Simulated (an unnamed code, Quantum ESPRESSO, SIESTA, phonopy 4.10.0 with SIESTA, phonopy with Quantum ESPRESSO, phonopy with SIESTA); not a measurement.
# MgInI3 (Pm-3m): frozen phonons in the unit cell, part 2 of 2

Is this structure of MgInI3 (Pm-3m) stable at the zone centre, and do the programs agree?

Quantum ESPRESSO 7.5; DFT LDA, scalar-relativistic, plane waves, PseudoDojo norm-conserving pseudopotentials (first level; the others are named where they enter).

So far. Step 4 (Displaced cells, Quantum ESPRESSO LDA (own cell)): The largest force components lie between 0.014 and 0.091 eV/Å. Step 5 (From forces to phonons, Quantum ESPRESSO LDA (own cell)): The lowest optical mode at Γ is imaginary, 49i cm⁻¹.

The structure was built from a prototype and need not be the compound's stable phase.

### Step 6. Relaxing the cell, SIESTA LDA DZP

A level has its own equilibrium cell, which is sought here; levels that aren't relaxed below take the first one's cell. Strictly confined atomic orbitals (DZP) keep the basis small; forces then carry an error of the basis and a ripple from the real-space grid.

This step: DFT LDA, numerical atomic orbitals (DZP), PseudoDojo norm-conserving pseudopotentials converted to PSML (SIESTA 5.4.2).

Contents of relax.py:

```python
import os
import numpy as np
from ase.io import read, write
from ase.units import Rydberg
from ase.calculators.siesta import Siesta
from ase.calculators.siesta.parameters import Species
from ase.constraints import FixSymmetry
from ase.optimize import BFGS
from ase.filters import FrechetCellFilter

def calculator(label):
    return Siesta(label='siesta', directory=label, command='mpirun -n 4 siesta < PREFIX.fdf > PREFIX.out', xc='PW92', basis_set='DZP',
                  energy_shift=0.01 * Rydberg, mesh_cutoff=800 * Rydberg, spin='non-polarized', pseudo_path=os.path.abspath('pseudo'), symlink_pseudos=True,
                  species=[Species(symbol=e, basis_set='DZP', pseudopotential=e + '.psml') for e in ['In', 'Mg', 'I']],
                  fdf_arguments={'kgrid.MonkhorstPack': ['4 0 0 0.0', '0 4 0 0.0', '0 0 4 0.0'], 'SCF.DM.Tolerance': 1e-6, 'MaxSCFIterations': 200, 'SCF.MustConverge': True,
                                 'ElectronicTemperature': '0.01 eV', 'SCF.Mixer.Weight': 0.2, 'SCF.Mixer.History': 8, 'Diag.ParallelOverK': True,
                                 'Grid.CellSampling': ['0.5 0.5 0.0', '0.5 0.0 0.5', '0.0 0.5 0.5']})

atoms = read('POSCAR')
atoms.set_constraint(FixSymmetry(atoms, symprec=1e-3))
atoms.calc = calculator('relax')
opt = BFGS(FrechetCellFilter(atoms), trajectory='relax.traj')
if not opt.run(fmax=0.002, steps=80):
    raise RuntimeError('relaxation not converged')
print('cell', atoms.cell.cellpar().round(4), 'volume per atom', round(atoms.get_volume() / len(atoms), 4))
```

Contents of POSCAR:

```
In Mg I 
 1.0000000000000000
     5.5851623000000030    0.0000000000000000    0.0000000000000000
     0.0000000000000000    5.5851623000000030    0.0000000000000000
     0.0000000000000000    0.0000000000000000    5.5851623000000030
 In  Mg  I  
   1   1   3
Direct
  0.0000000000000000  0.0000000000000000  0.0000000000000000
  0.5000000000000000  0.5000000000000000  0.5000000000000000
  0.5000000000000000  0.5000000000000000  0.0000000000000000
  0.5000000000000000  0.0000000000000000  0.5000000000000000
  0.0000000000000000  0.5000000000000000  0.5000000000000000
```

Run with:

```
$ python relax.py
```

The program printed:

```text
[clock times left out]
Step          Energy          fmax
BFGS:    0    -4478.105936        0.145898
BFGS:    1    -4478.106830        0.137829
BFGS:    2    -4478.114079        0.006077
BFGS:    3    -4478.114087        0.000266
cell [ 5.5449  5.5449  5.5449 90.     90.     90.    ] volume per atom 34.0964
```

The steps of the relaxation:

```
step  energy less that of the first step (eV)  volume (Å³)
   1                                   0.0000       174.22
   2                                  -0.0009       174.01
   3                                  -0.0081       170.33
   4                                  -0.0082       170.48
```

```
conventional cell, symmetrised  before  after  change
                         a (Å)   5.585  5.545  -0.7 %
                         b (Å)   5.585  5.545  -0.7 %
                         c (Å)   5.585  5.545  -0.7 %
              volume (Å³/atom)   34.84  34.10  -2.1 %
```

Final coordinates:

```
CELL_PARAMETERS angstrom
5.54489 0.00000 0.00000
0.00000 5.54489 0.00000
0.00000 0.00000 5.54489
ATOMIC_POSITIONS crystal
In 0.00000 0.00000 0.00000
Mg 0.50000 0.50000 0.50000
I 0.50000 0.50000 0.00000
I 0.50000 0.00000 0.50000
I 0.00000 0.50000 0.50000
```

Worked out from the results:

- volume per atom: 34.10 Å³

Its volume is 2.1 % below that of the first level.

### Step 7. Forces on displaced atoms, SIESTA LDA DZP (own cell)

Contents of forces.py:

```python
import os
import numpy as np
from ase.io import read, write
from ase.units import Rydberg
from ase.calculators.siesta import Siesta
from ase.calculators.siesta.parameters import Species
from glob import glob

def calculator(label):
    return Siesta(label='siesta', directory=label, command='mpirun -n 4 siesta < PREFIX.fdf > PREFIX.out', xc='PW92', basis_set='DZP',
                  energy_shift=0.01 * Rydberg, mesh_cutoff=800 * Rydberg, spin='non-polarized', pseudo_path=os.path.abspath('pseudo'), symlink_pseudos=True,
                  species=[Species(symbol=e, basis_set='DZP', pseudopotential=e + '.psml') for e in ['In', 'Mg', 'I']],
                  fdf_arguments={'kgrid.MonkhorstPack': ['4 0 0 0.0', '0 4 0 0.0', '0 0 4 0.0'], 'SCF.DM.Tolerance': 1e-6, 'MaxSCFIterations': 200, 'SCF.MustConverge': True,
                                 'ElectronicTemperature': '0.01 eV', 'SCF.Mixer.Weight': 0.2, 'SCF.Mixer.History': 8, 'Diag.ParallelOverK': True,
                                 'Grid.CellSampling': ['0.5 0.5 0.0', '0.5 0.0 0.5', '0.0 0.5 0.5']})

forces = []
for name in sorted(glob('POSCAR-*')):
    atoms = read(name, format='vasp')
    atoms.calc = calculator(name.replace('POSCAR', 'disp'))
    forces.append(atoms.get_forces())
    print(name, 'energy', round(atoms.get_potential_energy(), 6), 'eV  largest force', round(float(abs(forces[-1]).max()), 5), 'eV/A', flush=True)
np.save('forces.npy', np.array(forces))
```

Contents of POSCAR:

```
In Mg I 
 1.0000000000000000
     5.5448879999999985    0.0000000000000000    0.0000000000000000
     0.0000000000000000    5.5448879999999985    0.0000000000000000
     0.0000000000000000    0.0000000000000000    5.5448879999999985
 In  Mg  I  
   1   1   3
Direct
  0.0000000000000000  0.0000000000000000  0.0000000000000000
  0.5000000000000000  0.5000000000000000  0.5000000000000000
  0.5000000000000000  0.5000000000000000  0.0000000000000000
  0.5000000000000000  0.0000000000000000  0.5000000000000000
  0.0000000000000000  0.5000000000000000  0.5000000000000000
```

Contents of displace.py:

```python
import phonopy
from phonopy.interface.calculator import read_crystal_structure, write_supercells_with_displacements

cell, info = read_crystal_structure('POSCAR', interface_mode='vasp')
ph = phonopy.Phonopy(cell, supercell_matrix=[1, 1, 1], primitive_matrix='P')
ph.generate_displacements(distance=0.02)
write_supercells_with_displacements('vasp', ph.supercell, ph.supercells_with_displacements)
ph.save('phonopy_disp.yaml')
print(len(ph.supercells_with_displacements), 'displaced supercells of', len(ph.supercell), 'atoms')
```

Run with:

```
$ python displace.py
$ python forces.py
```

The program printed:

```text
POSCAR-001 energy -4478.114231 eV  largest force 0.01489 eV/A
POSCAR-002 energy -4478.11327 eV  largest force 0.11671 eV/A
POSCAR-003 energy -4478.113273 eV  largest force 0.11616 eV/A
```

Numbers from this step:

```
net force left over, by displaced cell : 6.00e-5, 2.30e-4, 7.00e-5 eV/Å
```

The largest force components lie between 0.015 and 0.12 eV/Å.

### Step 8. From forces to phonons, SIESTA LDA DZP (own cell)

Contents of phonons.py:

```python
import numpy as np
import phonopy

ph = phonopy.load('phonopy_disp.yaml', produce_fc=False, is_nac=False)
f = np.load('forces.npy')
ph.forces = f - f.mean(axis=1, keepdims=True)
ph.produce_force_constants()
ph.symmetrize_force_constants()
ph.run_qpoints([[0, 0, 0]])
print('THz', np.round(ph.qpoints.frequencies[0], 3))
ph.set_irreps([0, 0, 0], degeneracy_tolerance=0.05)
ph.show_irreps()
```

Run with:

```
$ python phonons.py
```

The program printed:

```text
THz [-1.564 -1.564 -1.564 -0.493 -0.493 -0.493 -0.414 -0.414 -0.414 -0.
 -0.     0.     7.6    7.6    7.6  ]

-------------------------------
  Irreducible representations
-------------------------------
q-point: [0. 0. 0.]
Point group: m-3m
Point group at q-point: m-3m

Original rotation matrices:

     1         2         3         4         5         6
 --------  --------  --------  --------  --------  --------
  1  0  0  -1  0  0   0 -1  0   0  1  0  -1  0  0   1  0  0
  0  1  0   0 -1  0   1  0  0  -1  0  0   0 -1  0   0  1  0
  0  0  1   0  0 -1   0  0  1   0  0 -1   0  0  1   0  0 -1

     7         8         9        10        11        12
 --------  --------  --------  --------  --------  --------
  0  1  0   0 -1  0   1  0  0  -1  0  0   0 -1  0   0  1  0
 -1  0  0   1  0  0   0 -1  0   0  1  0  -1  0  0   1  0  0
  0  0  1   0  0 -1   0  0 -1   0  0  1   0  0 -1   0  0  1

    13        14        15        16        17        18
 --------  --------  --------  --------  --------  --------
 -1  0  0   1  0  0   0  1  0   0 -1  0   0  0  1   0  0 -1
  0  1  0   0 -1  0   1  0  0  -1  0  0   1  0  0  -1  0  0
  0  0 -1   0  0  1   0  0 -1   0  0  1   0  1  0   0 -1  0

    19        20        21        22        23        24
 --------  --------  --------  --------  --------  --------
  0  0  1   0  0 -1   0  0  1   0  0 -1   0  0  1   0  0 -1
  0 -1  0   0  1  0  -1  0  0   1  0  0   0  1  0   0 -1  0
  1  0  0  -1  0  0   0 -1  0   0  1  0  -1  0  0   1  0  0

    25        26        27        28        29        30
 --------  --------  --------  --------  --------  --------
  0  0 -1   0  0  1   0  0 -1   0  0  1   0  0 -1   0  0  1
  1  0  0  -1  0  0   0 -1  0   0  1  0  -1  0  0   1  0  0
  0 -1  0   0  1  0  -1  0  0   1  0  0   0  1  0   0 -1  0

    31        32        33        34        35        36
 --------  --------  --------  --------  --------  --------
  0  0 -1   0  0  1   0  1  0   0 -1  0   1  0  0  -1  0  0
[...]
37        38        39        40        41        42
 --------  --------  --------  --------  --------  --------
[...]
43        44        45        46        47        48
 --------  --------  --------  --------  --------  --------
[...]
Transformation matrix:

 1.000  0.000  0.000
 0.000  1.000  0.000
 0.000  0.000  1.000

Rotation matrices after transformation matrix:

     E         i        C4        S4       C4^2       sgh
 --------  --------  --------  --------  --------  --------
[...]
C4        S4       C4^2       sgh       C2        sgd
 --------  --------  --------  --------  --------  --------
[...]
C4^2       sgh       C2        sgd       C3        S6
 --------  --------  --------  --------  --------  --------
[...]
C2        sgd       C3        S6        C4        S4
 --------  --------  --------  --------  --------  --------
[...]
C3        S6        C2        sgd       C3        S6
 --------  --------  --------  --------  --------  --------
[...]
C4        S4        C3        S6        C4        S4
 --------  --------  --------  --------  --------  --------
[...]
0  1  0   0 -1  0   0  0  1   0  0 -1   0  0  1   0  0 -1
  1  0  0  -1  0  0   1  0  0  -1  0  0   0 -1  0   0  1  0

    C3        S6        C2        sgd       C3        S6
 --------  --------  --------  --------  --------  --------
  0 -1  0   0  1  0  -1  0  0   1  0  0   0 -1  0   0  1  0
  0  0  1   0  0 -1   0  0  1   0  0 -1   0  0 -1   0  0  1
 -1  0  0   1  0  0   0  1  0   0 -1  0   1  0  0  -1  0  0

    C2        sgd       C3        S6        C4        S4
 --------  --------  --------  --------  --------  --------
 -1  0  0   1  0  0   0  1  0   0 -1  0   1  0  0  -1  0  0
  0  0 -1   0  0  1   0  0 -1   0  0  1   0  0 -1   0  0  1
  0 -1  0   0  1  0  -1  0  0   1  0  0   0  1  0   0 -1  0

Character table:

  1 (  -1.564): T1u
    ( 3,   0.0) ( 3, 180.0) ( 1,   0.0) ( 1, 180.0) ( 1, 180.0) ( 1,   0.0)
    ( 1,   0.0) ( 1, 180.0) ( 1, 180.0) ( 1,   0.0) ( 1, 180.0) ( 1,   0.0)
    ( 1, 180.0) ( 1,   0.0) ( 1, 180.0) ( 1,   0.0) ( 0,   0.0) ( 0,   0.0)
    ( 1, 180.0) ( 1,   0.0) ( 0,   0.0) ( 0,   0.0) ( 1,   0.0) ( 1, 180.0)
    ( 0,   0.0) ( 0,   0.0) ( 1, 180.0) ( 1,   0.0) ( 0,   0.0) ( 0,   0.0)
    ( 1,   0.0) ( 1, 180.0) ( 0,   0.0) ( 0,   0.0) ( 1,   0.0) ( 1, 180.0)
    ( 0,   0.0) ( 0,   0.0) ( 1, 180.0) ( 1,   0.0) ( 0,   0.0) ( 0,   0.0)
    ( 1, 180.0) ( 1,   0.0) ( 0,   0.0) ( 0,   0.0) ( 1,   0.0) ( 1, 180.0)

  4 (  -0.493): T1u
    ( 3,   0.0) ( 3, 180.0) ( 1,   0.0) ( 1, 180.0) ( 1, 180.0) ( 1,   0.0)
    ( 1,   0.0) ( 1, 180.0) ( 1, 180.0) ( 1,   0.0) ( 1, 180.0) ( 1,   0.0)
    ( 1, 180.0) ( 1,   0.0) ( 1, 180.0) ( 1,   0.0) ( 0,   0.0) ( 0,   0.0)
    ( 1, 180.0) ( 1,   0.0) ( 0,   0.0) ( 0,   0.0) ( 1,   0.0) ( 1, 180.0)
    ( 0,   0.0) ( 0,   0.0) ( 1, 180.0) ( 1,   0.0) ( 0,   0.0) ( 0,   0.0)
    ( 1,   0.0) ( 1, 180.0) ( 0,   0.0) ( 0,   0.0) ( 1,   0.0) ( 1, 180.0)
    ( 0,   0.0) ( 0,   0.0) ( 1, 180.0) ( 1,   0.0) ( 0,   0.0) ( 0,   0.0)
    ( 1, 180.0) ( 1,   0.0) ( 0,   0.0) ( 0,   0.0) ( 1,   0.0) ( 1, 180.0)

  7 (  -0.414): T2u
[...]
10 (  -0.000): T1u
[...]
13 (   7.600): T1u
    ( 3,   0.0) ( 3, 180.0) ( 1,   0.0) ( 1, 180.0) ( 1, 180.0) ( 1,   0.0)
    ( 1,   0.0) ( 1, 180.0) ( 1, 180.0) ( 1,   0.0) ( 1, 180.0) ( 1,   0.0)
    ( 1, 180.0) ( 1,   0.0) ( 1, 180.0) ( 1,   0.0) ( 0,   0.0) ( 0,   0.0)
    ( 1, 180.0) ( 1,   0.0) ( 0,   0.0) ( 0,   0.0) ( 1,   0.0) ( 1, 180.0)
    ( 0,   0.0) ( 0,   0.0) ( 1, 180.0) ( 1,   0.0) ( 0,   0.0) ( 0,   0.0)
    ( 1,   0.0) ( 1, 180.0) ( 0,   0.0) ( 0,   0.0) ( 1,   0.0) ( 1, 180.0)
    ( 0,   0.0) ( 0,   0.0) ( 1, 180.0) ( 1,   0.0) ( 0,   0.0) ( 0,   0.0)
    ( 1, 180.0) ( 1,   0.0) ( 0,   0.0) ( 0,   0.0) ( 1,   0.0) ( 1, 180.0)
```

Worked out from the results:

| Property | Result |
| --- | --- |
| highest optical zone-centre mode (no LO-TO term) | 253.5 cm⁻¹ |
| lowest optical zone-centre mode | -52.18 cm⁻¹ |

No LO-TO term; unit eigenvectors of the mass-weighted matrix. Modes at Γ, with each element's share of the kinetic energy (negative means imaginary):

```
mode  frequency (cm⁻¹)  symmetry  In %  Mg %  I %
   1             -52.2       T1u    63     1   36
   2             -52.2       T1u    63     1   36
   3             -52.2       T1u    63     1   36
   4             -16.5       T1u    15    23   62
   5             -16.5       T1u    15    23   62
   6             -16.5       T1u    15    23   62
   7             -13.8       T2u     0     0  100
   8             -13.8       T2u     0     0  100
   9             -13.8       T2u     0     0  100
  10               0.0       T1u    22     5   73
  11               0.0       T1u    22     5   73
  12               0.0       T1u    22     5   73
  13             253.5       T1u     0    71   29
  14             253.5       T1u     0    71   29
  15             253.5       T1u     0    71   29
```

The highest optical mode goes from 218 cm⁻¹ in the first level to 254 cm⁻¹, in a cell 2.1 % smaller, far more than the cell should explain.

### Step 9. The two compared: Quantum ESPRESSO LDA PseudoDojo 76 (own cell) and SIESTA LDA DZP (own cell)

Both runs label their modes, so like is set beside like.

Numbers from this step:

| Quantity | Value |
| --- | --- |
| root-mean-square difference | 41.59 cm⁻¹ |
| largest difference | 68.33 cm⁻¹ |

Optical modes, paired by symmetry label. Frequencies side by side, by row:

```
q (reciprocal lattice)  mode  Quantum ESPRESSO LDA PseudoDojo 76 (own cell) (cm⁻¹)  SIESTA LDA DZP (own cell) (cm⁻¹)
                 0 0 0     1                                                -49.41                            -52.18
                 0 0 0     2                                                -49.41                            -52.18
                 0 0 0     3                                                -49.41                            -52.18
                 0 0 0     7                                                 17.82                            -13.81
                 0 0 0     8                                                 17.82                            -13.81
                 0 0 0     9                                                 17.82                            -13.81
                 0 0 0    10                                                 51.87                            -16.46
                 0 0 0    11                                                 51.87                            -16.46
                 0 0 0    12                                                 51.87                            -16.46
                 0 0 0    13                                                 218.2                             253.5
                 0 0 0    14                                                 218.2                             253.5
                 0 0 0    15                                                 218.2                             253.5
```

The largest difference on the solved modes is 68.3 cm⁻¹, 31 % of the first level's highest frequency, on a mode that goes from 52 to 16i cm⁻¹.

### Step 10. All levels side by side

Results are set side by side.

Optical modes at the zone centre, no LO-TO term. Levels:

```
                                        level  volume (Å³/atom)  highest (cm⁻¹)  median (cm⁻¹)  lowest optical (cm⁻¹)  imaginary modes
Quantum ESPRESSO LDA PseudoDojo 76 (own cell)             34.84           218.2           34.8                  -49.4                3
                    SIESTA LDA DZP (own cell)              34.1           253.5          -15.1                  -52.2                9
```

The highest mode spans 218.2 to 253.5 cm⁻¹ over the rows.

### Step 11. Outcome

```yaml
space_group_after_relaxation: Pm-3m
highest_and_lowest_optical_mode_quantum_espresso_lda_pseudodojo_76_own_cell: 218 and -49 cm⁻¹
highest_and_lowest_optical_mode_siesta_lda_dzp_own_cell: 254 and -52 cm⁻¹
highest_optical_zone_centre_mode_no_lo_to_term_first_level: 218.2 cm⁻¹
```

With Quantum ESPRESSO LDA the optical modes of MgInI3 at the zone centre run from 49i to 218 cm⁻¹, so the structure is a saddle point at this level. Without the LO-TO term the highest polar mode is the transverse one. Each in its own relaxed cell, SIESTA LDA DZP misses Quantum ESPRESSO LDA PseudoDojo 76 by 19 % of its highest frequency (root mean square). Imaginary modes count as negative numbers here; near zero a small change of the force constants moves a frequency far, so these shares overstate differences in soft modes and another measure could rank the levels otherwise. Every level has imaginary modes at the zone centre, so this structure is a saddle point. No LO-TO term was added to the displaced-cell results, so polar modes near Γ lack their splitting. These are harmonic frequencies at zero temperature: anharmonic shifts and linewidths and thermal expansion are left out. Spin-orbit coupling is left out, which can matter for the heavy elements here. The unnamed code's run uses PAW files made for PBE under another functional. The structure is a hypothetical one, built on a prototype.

[Host names and launcher messages were left out of these logs when they were recorded.]

[Logs are printed without paths, hosts, clocks, repeated set-up lines and the standing remarks that a program may print on its own settings, such as how far it seeks lower states.]

[Hosts, paths, dates, database ids (printed as entryN), source tags and the programs' standing remarks are cut or masked in the printed files.]
